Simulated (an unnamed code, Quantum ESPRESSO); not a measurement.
# TiCo (Pm-3m): electron–phonon coupling with Quantum ESPRESSO, part 2 of 6

Each step names its level of theory.

So far. Step 2 (Relaxing cell and atoms): The largest force is now zero by symmetry and the largest stress component 0.0051 GPa. Step 3 (Second program, ground state): With these potentials, mesh and smearing the cell is at -2.5 GPa, so it is not at its own rest, or the cutoff leaves a Pulay stress. The relaxed cell has a = 2.985 Å (conventional setting).

## (4) Phonons and couplings with ph.x: Fermi–Dirac smearing of 0.1 eV

Level of this step: DFT PBE, scalar-relativistic, plane waves, GBRV ultrasoft pseudopotentials (Quantum ESPRESSO).

ph.x gives each mode's frequency and linewidth; λ of a mode follows from Gaussian double-delta sums over the k mesh, here at four widths.

Contents of ph.in:

```
phonons and couplings
&inputph
   prefix = 'x'
   outdir = './tmp'
   tr2_ph = 1.0d-15
   fildyn = 'x.dyn'
   fildvscf = 'dvscf'
   ldisp = .true.
   nq1 = 2
   nq2 = 2
   nq3 = 2
   electron_phonon = 'simple'
   el_ph_ngauss = 0
   el_ph_sigma = 0.00734986
   el_ph_nsigma = 4
   alpha_mix(1) = 0.5
   amass(1) = 47.867
   amass(2) = 58.9332
/
```

The run is started by

```sh
$ OMP_NUM_THREADS=1 mpirun -n 4 ph.x -nk 4 -in ph.in > ph.x.log
```

What it wrote:

```text
[banner, memory and clock lines left out]
Program PHONON v.7.5

     ./tmp/x.save/

     IMPORTANT: XC functional enforced from input :
     Exchange-correlation= PBE
                           (   1   4   3   4   0   0   0)
     Any further DFT definition will be discarded
     Please, verify this is what you really want

     G-vector sticks info

     Check: negative core charge=   -0.000022

     negative rho (up, down):  3.055E-04 3.055E-04
     Reading collected, re-writing distributed wavefunctions in ./tmp/

     Dynamical matrices for ( 2, 2, 2)  uniform grid of q-points
     (   4 q-points):
       N         xq(1)         xq(2)         xq(3)
       1   0.000000000   0.000000000   0.000000000
       2   0.000000000   0.000000000  -0.500000000
       3   0.000000000  -0.500000000  -0.500000000
       4  -0.500000000  -0.500000000  -0.500000000

     Number and degeneracy of irreps per q-point
       N         xq(1)         xq(2)         xq(3)   N irreps
       1   0.000000000   0.000000000   0.000000000       2
        3   3
       2   0.000000000   0.000000000  -0.500000000       4
        1   2   1   2
       3   0.000000000  -0.500000000  -0.500000000       4
        1   1   2   2
       4  -0.500000000  -0.500000000  -0.500000000       2
        3   3

     Saving dvscf to file. Distribute only q points, not irreducible representations.

     Calculation of q =    0.0000000   0.0000000   0.0000000

     phonons and couplings

     bravais-lattice index     =            1
     lattice parameter (alat)  =       5.6415  a.u.
     unit-cell volume          =     179.5460 (a.u.)^3
     number of atoms/cell      =            2
     number of atomic types    =            2
     kinetic-energy cut-off    =      52.0000  Ry
     charge density cut-off    =     416.0000  Ry
     convergence threshold     =      1.0E-15
     beta                      =       0.5000
     number of iterations used =            4
     Exchange-correlation= PBE
                           (   1   4   3   4   0   0   0)

     celldm(1)=    5.64146  celldm(2)=    0.00000  celldm(3)=    0.00000
     celldm(4)=    0.00000  celldm(5)=    0.00000  celldm(6)=    0.00000

     crystal axes: (cart. coord. in units of alat)
               a(1) = (  1.0000  0.0000  0.0000 )
               a(2) = (  0.0000  1.0000  0.0000 )
               a(3) = (  0.0000  0.0000  1.0000 )

     reciprocal axes: (cart. coord. in units 2 pi/alat)
               b(1) = (  1.0000  0.0000  0.0000 )
               b(2) = (  0.0000  1.0000  0.0000 )
               b(3) = (  0.0000  0.0000  1.0000 )

     Atoms inside the unit cell:

     Cartesian axes

     site n.  atom      mass           positions (alat units)
        1  Ti     47.8670   tau(    1) = (    0.00000    0.00000    0.00000  )
        2  Co     58.9332   tau(    2) = (    0.50000    0.50000    0.50000  )

     Computing dynamical matrix for
                    q = (   0.0000000   0.0000000   0.0000000 )

     49 Sym.Ops. (with q -> -q+G )

     G cutoff =  335.3647  (  25677 G-vectors)     FFT grid: ( 40, 40, 40)
     G cutoff =  167.6824  (   9045 G-vectors)  smooth grid: ( 25, 25, 25)

     number of k points=    70  Fermi-Dirac smearing, width (Ry)=  0.0073

     PseudoPot. # 1 for Ti read from file:
     ./pseudo/Ti.upf
     Pseudo is Ultrasoft + core correction, Zval = 12.0
     Using radial grid of  851 points,  6 beta functions with:
                l(1) =   0
                l(2) =   0
                l(3) =   1
                l(4) =   1
                l(5) =   2
                l(6) =   2
     Q(r) pseudized with  6 coefficients,  rinner =    1.000   1.000   1.000
                                                       1.000   1.000

     PseudoPot. # 2 for Co read from file:
     ./pseudo/Co.upf
     Pseudo is Ultrasoft + core correction, Zval = 17.0
     Using radial grid of  863 points,  6 beta functions with:
                l(1) =   0
                l(2) =   0
                l(3) =   1
                l(4) =   1
                l(5) =   2
                l(6) =   2
     Q(r) pseudized with  8 coefficients,  rinner =    1.200   1.200   1.200
                                                       1.200   1.200

     Mode symmetry, O_h (m-3m)  point group:

     Atomic displacements:
     There are    2 irreducible representations

     Representation     1      3 modes -  To be done

     Representation     2      3 modes -  To be done

     Alpha used in Ewald sum =   2.8000

     negative rho (up, down):  3.055E-04 3.055E-04

     Representation #   1 modes #   1   2   3

     Self-consistent Calculation

     Pert. #  1: Fermi energy shift (Ry) =     0.0000E+00     0.0000E+00
     Pert. #  2: Fermi energy shift (Ry) =     0.0000E+00     0.0000E+00
     Pert. #  3: Fermi energy shift (Ry) =     0.0000E+00     0.0000E+00

      thresh= 1.000E-02 alpha_mix =  0.500 |ddv_scf|^2 =  5.975E-06

     Pert. #  1: Fermi energy shift (Ry) =     0.0000E+00     0.0000E+00
     Pert. #  2: Fermi energy shift (Ry) =     0.0000E+00     0.0000E+00
     Pert. #  3: Fermi energy shift (Ry) =     0.0000E+00     0.0000E+00

      thresh= 2.444E-04 alpha_mix =  0.500 |ddv_scf|^2 =  1.656E-07

     Pert. #  1: Fermi energy shift (Ry) =     0.0000E+00     0.0000E+00
     Pert. #  2: Fermi energy shift (Ry) =     0.0000E+00     0.0000E+00
     Pert. #  3: Fermi energy shift (Ry) =     0.0000E+00     0.0000E+00

      thresh= 4.070E-05 alpha_mix =  0.500 |ddv_scf|^2 =  6.506E-09

     Pert. #  1: Fermi energy shift (Ry) =     0.0000E+00     0.0000E+00
     Pert. #  2: Fermi energy shift (Ry) =     0.0000E+00     0.0000E+00
     Pert. #  3: Fermi energy shift (Ry) =     0.0000E+00     0.0000E+00

      thresh= 8.066E-06 alpha_mix =  0.500 |ddv_scf|^2 =  1.032E-10

     Pert. #  1: Fermi energy shift (Ry) =     0.0000E+00     0.0000E+00
     Pert. #  2: Fermi energy shift (Ry) =     0.0000E+00     0.0000E+00
     Pert. #  3: Fermi energy shift (Ry) =     0.0000E+00     0.0000E+00

      thresh= 1.016E-06 alpha_mix =  0.500 |ddv_scf|^2 =  3.552E-12

     Pert. #  1: Fermi energy shift (Ry) =     0.0000E+00     0.0000E+00
[...]
thresh= 1.885E-07 alpha_mix =  0.500 |ddv_scf|^2 =  6.713E-14

[...]
thresh= 2.591E-08 alpha_mix =  0.500 |ddv_scf|^2 =  2.184E-15

[...]
thresh= 4.673E-09 alpha_mix =  0.500 |ddv_scf|^2 =  4.629E-17

     End of self-consistent calculation

     Convergence has been achieved

     Representation #   2 modes #   4   5   6

     Self-consistent Calculation

[...]
thresh= 1.000E-02 alpha_mix =  0.500 |ddv_scf|^2 =  1.643E-06

[...]
k(    6) = (  -0.5000000  -0.5000000  -0.2500000), wk =   0.0000000
        k(    7) = (   0.0000000   0.0000000   0.3750000), wk =   0.0117188
        k(    8) = (  -0.5000000  -0.5000000  -0.1250000), wk =   0.0000000
        k(    9) = (   0.0000000   0.0000000  -0.5000000), wk =   0.0058594
        k(   10) = (  -0.5000000  -0.5000000  -1.0000000), wk =   0.0000000
        k(   11) = (   0.0000000   0.1250000   0.1250000), wk =   0.0234375
        k(   12) = (  -0.5000000  -0.3750000  -0.3750000), wk =   0.0000000
        k(   13) = (   0.0000000   0.1250000   0.2500000), wk =   0.0468750
        k(   14) = (  -0.5000000  -0.3750000  -0.2500000), wk =   0.0000000
        k(   15) = (   0.0000000   0.1250000   0.3750000), wk =   0.0468750
        k(   16) = (  -0.5000000  -0.3750000  -0.1250000), wk =   0.0000000
[...]
k(   63) = (   0.3750000   0.3750000   0.3750000), wk =   0.0156250
        k(   64) = (  -0.1250000  -0.1250000  -0.1250000), wk =   0.0000000
        k(   65) = (   0.3750000   0.3750000  -0.5000000), wk =   0.0234375
        k(   66) = (  -0.1250000  -0.1250000  -1.0000000), wk =   0.0000000
        k(   67) = (   0.3750000  -0.5000000  -0.5000000), wk =   0.0117188
        k(   68) = (  -0.1250000  -1.0000000  -1.0000000), wk =   0.0000000
        k(   69) = (  -0.5000000  -0.5000000  -0.5000000), wk =   0.0019531
        k(   70) = (  -1.0000000  -1.0000000  -1.0000000), wk =   0.0000000

     Dense  grid:    25677 G-vectors     FFT dimensions: (  40,  40,  40)

     Smooth grid:     9045 G-vectors     FFT dimensions: (  25,  25,  25)

     Check: negative core charge=   -0.000022

     The potential is recalculated from file :
     ./tmp/_ph0/x.q_4/x.save/charge-density

     negative rho (up, down):  3.055E-04 3.055E-04
     Starting wfcs are   23 atomic +    1 random wfcs

     Band Structure Calculation
     Davidson diagonalization with overlap

     ethr =  3.45E-11,  avg # of iterations = 11.4

     End of band structure calculation

     Number of k-points >= 100: set verbosity='high' to print the bands.

     the Fermi energy is    16.5434 ev

     Writing config to output data dir ./tmp/_ph0/x.q_4/x.save/ :
     XML data file

     phonons and couplings

     bravais-lattice index     =            1
     lattice parameter (alat)  =       5.6415  a.u.
     unit-cell volume          =     179.5460 (a.u.)^3
     number of atoms/cell      =            2
     number of atomic types    =            2
     kinetic-energy cut-off    =      52.0000  Ry
     charge density cut-off    =     416.0000  Ry
     convergence threshold     =      1.0E-15
     beta                      =       0.5000
     number of iterations used =            4
     Exchange-correlation= PBE
                           (   1   4   3   4   0   0   0)

     celldm(1)=    5.64146  celldm(2)=    0.00000  celldm(3)=    0.00000
     celldm(4)=    0.00000  celldm(5)=    0.00000  celldm(6)=    0.00000

     crystal axes: (cart. coord. in units of alat)
               a(1) = (  1.0000  0.0000  0.0000 )
               a(2) = (  0.0000  1.0000  0.0000 )
               a(3) = (  0.0000  0.0000  1.0000 )

     reciprocal axes: (cart. coord. in units 2 pi/alat)
               b(1) = (  1.0000  0.0000  0.0000 )
               b(2) = (  0.0000  1.0000  0.0000 )
               b(3) = (  0.0000  0.0000  1.0000 )

     Atoms inside the unit cell:

     Cartesian axes

     site n.  atom      mass           positions (alat units)
        1  Ti     47.8670   tau(    1) = (    0.00000    0.00000    0.00000  )
        2  Co     58.9332   tau(    2) = (    0.50000    0.50000    0.50000  )

     Computing dynamical matrix for
                    q = (  -0.5000000  -0.5000000  -0.5000000 )

     49 Sym.Ops. (with q -> -q+G )

     G cutoff =  335.3647  (  25677 G-vectors)     FFT grid: ( 40, 40, 40)
     G cutoff =  167.6824  (   9045 G-vectors)  smooth grid: ( 25, 25, 25)

     number of k points=   140  Fermi-Dirac smearing, width (Ry)=  0.0073

     PseudoPot. # 1 for Ti read from file:
     ./pseudo/Ti.upf
     Pseudo is Ultrasoft + core correction, Zval = 12.0
     Using radial grid of  851 points,  6 beta functions with:
[...]
l(5) =   2
                l(6) =   2
     Q(r) pseudized with  6 coefficients,  rinner =    1.000   1.000   1.000
                                                       1.000   1.000

     PseudoPot. # 2 for Co read from file:
     ./pseudo/Co.upf
     Pseudo is Ultrasoft + core correction, Zval = 17.0
     Using radial grid of  863 points,  6 beta functions with:
                l(1) =   0
                l(2) =   0
                l(3) =   1
                l(4) =   1
                l(5) =   2
                l(6) =   2
     Q(r) pseudized with  8 coefficients,  rinner =    1.200   1.200   1.200
                                                       1.200   1.200

     Mode symmetry, O_h (m-3m)  point group:

     Atomic displacements:
     There are    2 irreducible representations

     Representation     1      3 modes -  To be done

     Representation     2      3 modes -  To be done

     Alpha used in Ewald sum =   2.8000

     negative rho (up, down):  3.055E-04 3.055E-04

     Representation #   1 modes #   1   2   3

     Self-consistent Calculation

[...]
thresh= 2.665E-08 alpha_mix =  0.500 |ddv_scf|^2 =  3.728E-16

     End of self-consistent calculation

     Convergence has been achieved

     Representation #   2 modes #   4   5   6

     Self-consistent Calculation

      thresh= 1.000E-02 alpha_mix =  0.500 |ddv_scf|^2 =  3.717E-06

      thresh= 1.928E-04 alpha_mix =  0.500 |ddv_scf|^2 =  5.032E-08

      thresh= 2.243E-05 alpha_mix =  0.500 |ddv_scf|^2 =  1.524E-09

      thresh= 3.904E-06 alpha_mix =  0.500 |ddv_scf|^2 =  3.660E-11

      thresh= 6.050E-07 alpha_mix =  0.500 |ddv_scf|^2 =  1.258E-13

      thresh= 3.547E-08 alpha_mix =  0.500 |ddv_scf|^2 =  1.925E-14

      thresh= 1.387E-08 alpha_mix =  0.500 |ddv_scf|^2 =  5.106E-17

     End of self-consistent calculation

     Convergence has been achieved

     Number of q in the star =    1
     List of q in the star:
          1  -0.500000000  -0.500000000  -0.500000000

     Diagonalizing the dynamical matrix

     q = (   -0.500000000  -0.500000000  -0.500000000 )

 **************************************************************************
     freq (    1) =       4.097116 [THz] =     136.665081 [cm-1]
     freq (    2) =       4.097116 [THz] =     136.665081 [cm-1]
     freq (    3) =       4.097116 [THz] =     136.665081 [cm-1]
     freq (    4) =       8.071421 [THz] =     269.233622 [cm-1]
     freq (    5) =       8.071421 [THz] =     269.233622 [cm-1]
     freq (    6) =       8.071421 [THz] =     269.233622 [cm-1]
 **************************************************************************

     Mode symmetry, O_h (m-3m)  point group:

     freq (   1-   3) =        136.7  [cm-1]   --> T_2g G_25' G_5+
     freq (   4-   6) =        269.2  [cm-1]   --> T_1u G_15  G_4-

     Gaussian Broadening:   0.007 Ry, ngauss=   0
     DOS = 11.406622 states/spin/Ry/Unit Cell at Ef= 16.548509 eV
     double delta at Ef = 23.204661
[...]
Gaussian Broadening:   0.015 Ry, ngauss=   0
     DOS = 16.580271 states/spin/Ry/Unit Cell at Ef= 16.548849 eV
     double delta at Ef =302.958137
[...]
Gaussian Broadening:   0.022 Ry, ngauss=   0
     DOS = 17.771561 states/spin/Ry/Unit Cell at Ef= 16.539961 eV
     double delta at Ef =491.741317
[...]
lambda(    5)=  0.0230   gamma=   25.38 GHz
     lambda(    6)=  0.0230   gamma=   25.38 GHz

     Gaussian Broadening:   0.029 Ry, ngauss=   0
     DOS = 17.585929 states/spin/Ry/Unit Cell at Ef= 16.524381 eV
     double delta at Ef =544.231527
     lambda(    1)=  0.1884   gamma=   53.10 GHz
     lambda(    2)=  0.1884   gamma=   53.10 GHz
     lambda(    3)=  0.1884   gamma=   53.10 GHz
     lambda(    4)=  0.0278   gamma=   30.47 GHz
     lambda(    5)=  0.0278   gamma=   30.47 GHz
     lambda(    6)=  0.0278   gamma=   30.47 GHz
```

Hardware: 4 MPI ranks of Arm Neoverse V2, shared host.

Numbers from this step:

| Quantity | Value |
| --- | --- |
| highest frequency, solved or plainly interpolated | 315.5 cm⁻¹ |
| omega log against width | 16.71, 16.6, 16.62, 16.61 meV, at widths 0.1 to 0.4 eV |

As ph.x prints them, no sum rule imposed; at the zone centre the sum is no linewidth. Double-delta sums:

```
  q1    q2    q3  star  mode  omega (meV)  lambda_q, sigma 0.1 eV  lambda_q, sigma 0.2 eV  lambda_q, sigma 0.3 eV  lambda_q, sigma 0.4 eV  half width at sigma 0.2 (meV)
   0     0     0     1     1      -0.8773                       0                       0                       0                       0                              0
   0     0     0     1     2      -0.8773                       0                       0                       0                       0                              0
   0     0     0     1     3      -0.8773                       0                       0                       0                       0                              0
   0     0     0     1     4           26                  0.0202                  0.0275                   0.026                   0.026                        0.07117
   0     0     0     1     5           26                  0.0202                  0.0275                   0.026                   0.026                        0.07117
   0     0     0     1     6           26                  0.0202                  0.0275                   0.026                   0.026                        0.07117
   0     0  -0.5     3     1        16.85                   0.032                  0.1259                  0.1777                  0.1832                         0.1367
   0     0  -0.5     3     2        16.85                   0.032                  0.1259                  0.1777                  0.1832                         0.1367
   0     0  -0.5     3     3         18.7                  0.0091                  0.0383                  0.0469                  0.0503                        0.05128
   0     0  -0.5     3     4         18.7                  0.0091                  0.0383                  0.0469                  0.0503                        0.05128
   0     0  -0.5     3     5        21.05                  0.0792                  0.0776                  0.0735                  0.0767                         0.1316
   0     0  -0.5     3     6        39.11                  0.0262                  0.0596                  0.0677                   0.065                         0.3489
   0  -0.5  -0.5     3     1         13.4                  0.2023                  0.2086                  0.2336                  0.2355                         0.1435
   0  -0.5  -0.5     3     2         13.4                  0.2023                  0.2086                  0.2336                  0.2355                         0.1435
   0  -0.5  -0.5     3     3        14.13                  0.1073                  0.3229                  0.3133                   0.309                         0.2467
   0  -0.5  -0.5     3     4        19.02                  0.0193                  0.0616                    0.05                  0.0407                        0.08532
   0  -0.5  -0.5     3     5        32.66                  0.0455                  0.0298                  0.0253                  0.0232                         0.1218
   0  -0.5  -0.5     3     6        32.66                  0.0455                  0.0298                  0.0253                  0.0232                         0.1218
-0.5  -0.5  -0.5     1     1        16.94                  0.0062                  0.1072                  0.1683                  0.1884                         0.1178
-0.5  -0.5  -0.5     1     2        16.94                  0.0062                  0.1072                  0.1683                  0.1884                         0.1178
-0.5  -0.5  -0.5     1     3        16.94                  0.0062                  0.1072                  0.1683                  0.1884                         0.1178
-0.5  -0.5  -0.5     1     4        33.38                 5.00e-4                   0.012                   0.023                  0.0278                        0.05136
-0.5  -0.5  -0.5     1     5        33.38                 5.00e-4                   0.012                   0.023                  0.0278                        0.05136
-0.5  -0.5  -0.5     1     6        33.38                 5.00e-4                   0.012                   0.023                  0.0278                        0.05136
```

Mean over the q mesh without its centre; few wavevectors enter, so none of the widths can be taken as converged. The coupling constant λ, lambda by Gaussian width:

```
Gaussian width (eV)  coupling constant λ, lambda
              0.100                        0.350
              0.200                        0.620
              0.300                        0.713
              0.400                        0.725
```

λ runs from 0.350 at 0.1 eV to 0.725 at 0.4 eV.

(Continued in part 3 of 6.)

[Logs are printed without paths, hosts, clocks, repeated set-up lines and the standing remarks that a program may print on its own settings, such as how far it seeks lower states.]

[Hosts, paths, dates, database ids (printed as entryN), source tags and the programs' standing remarks are cut or masked in the printed files.]
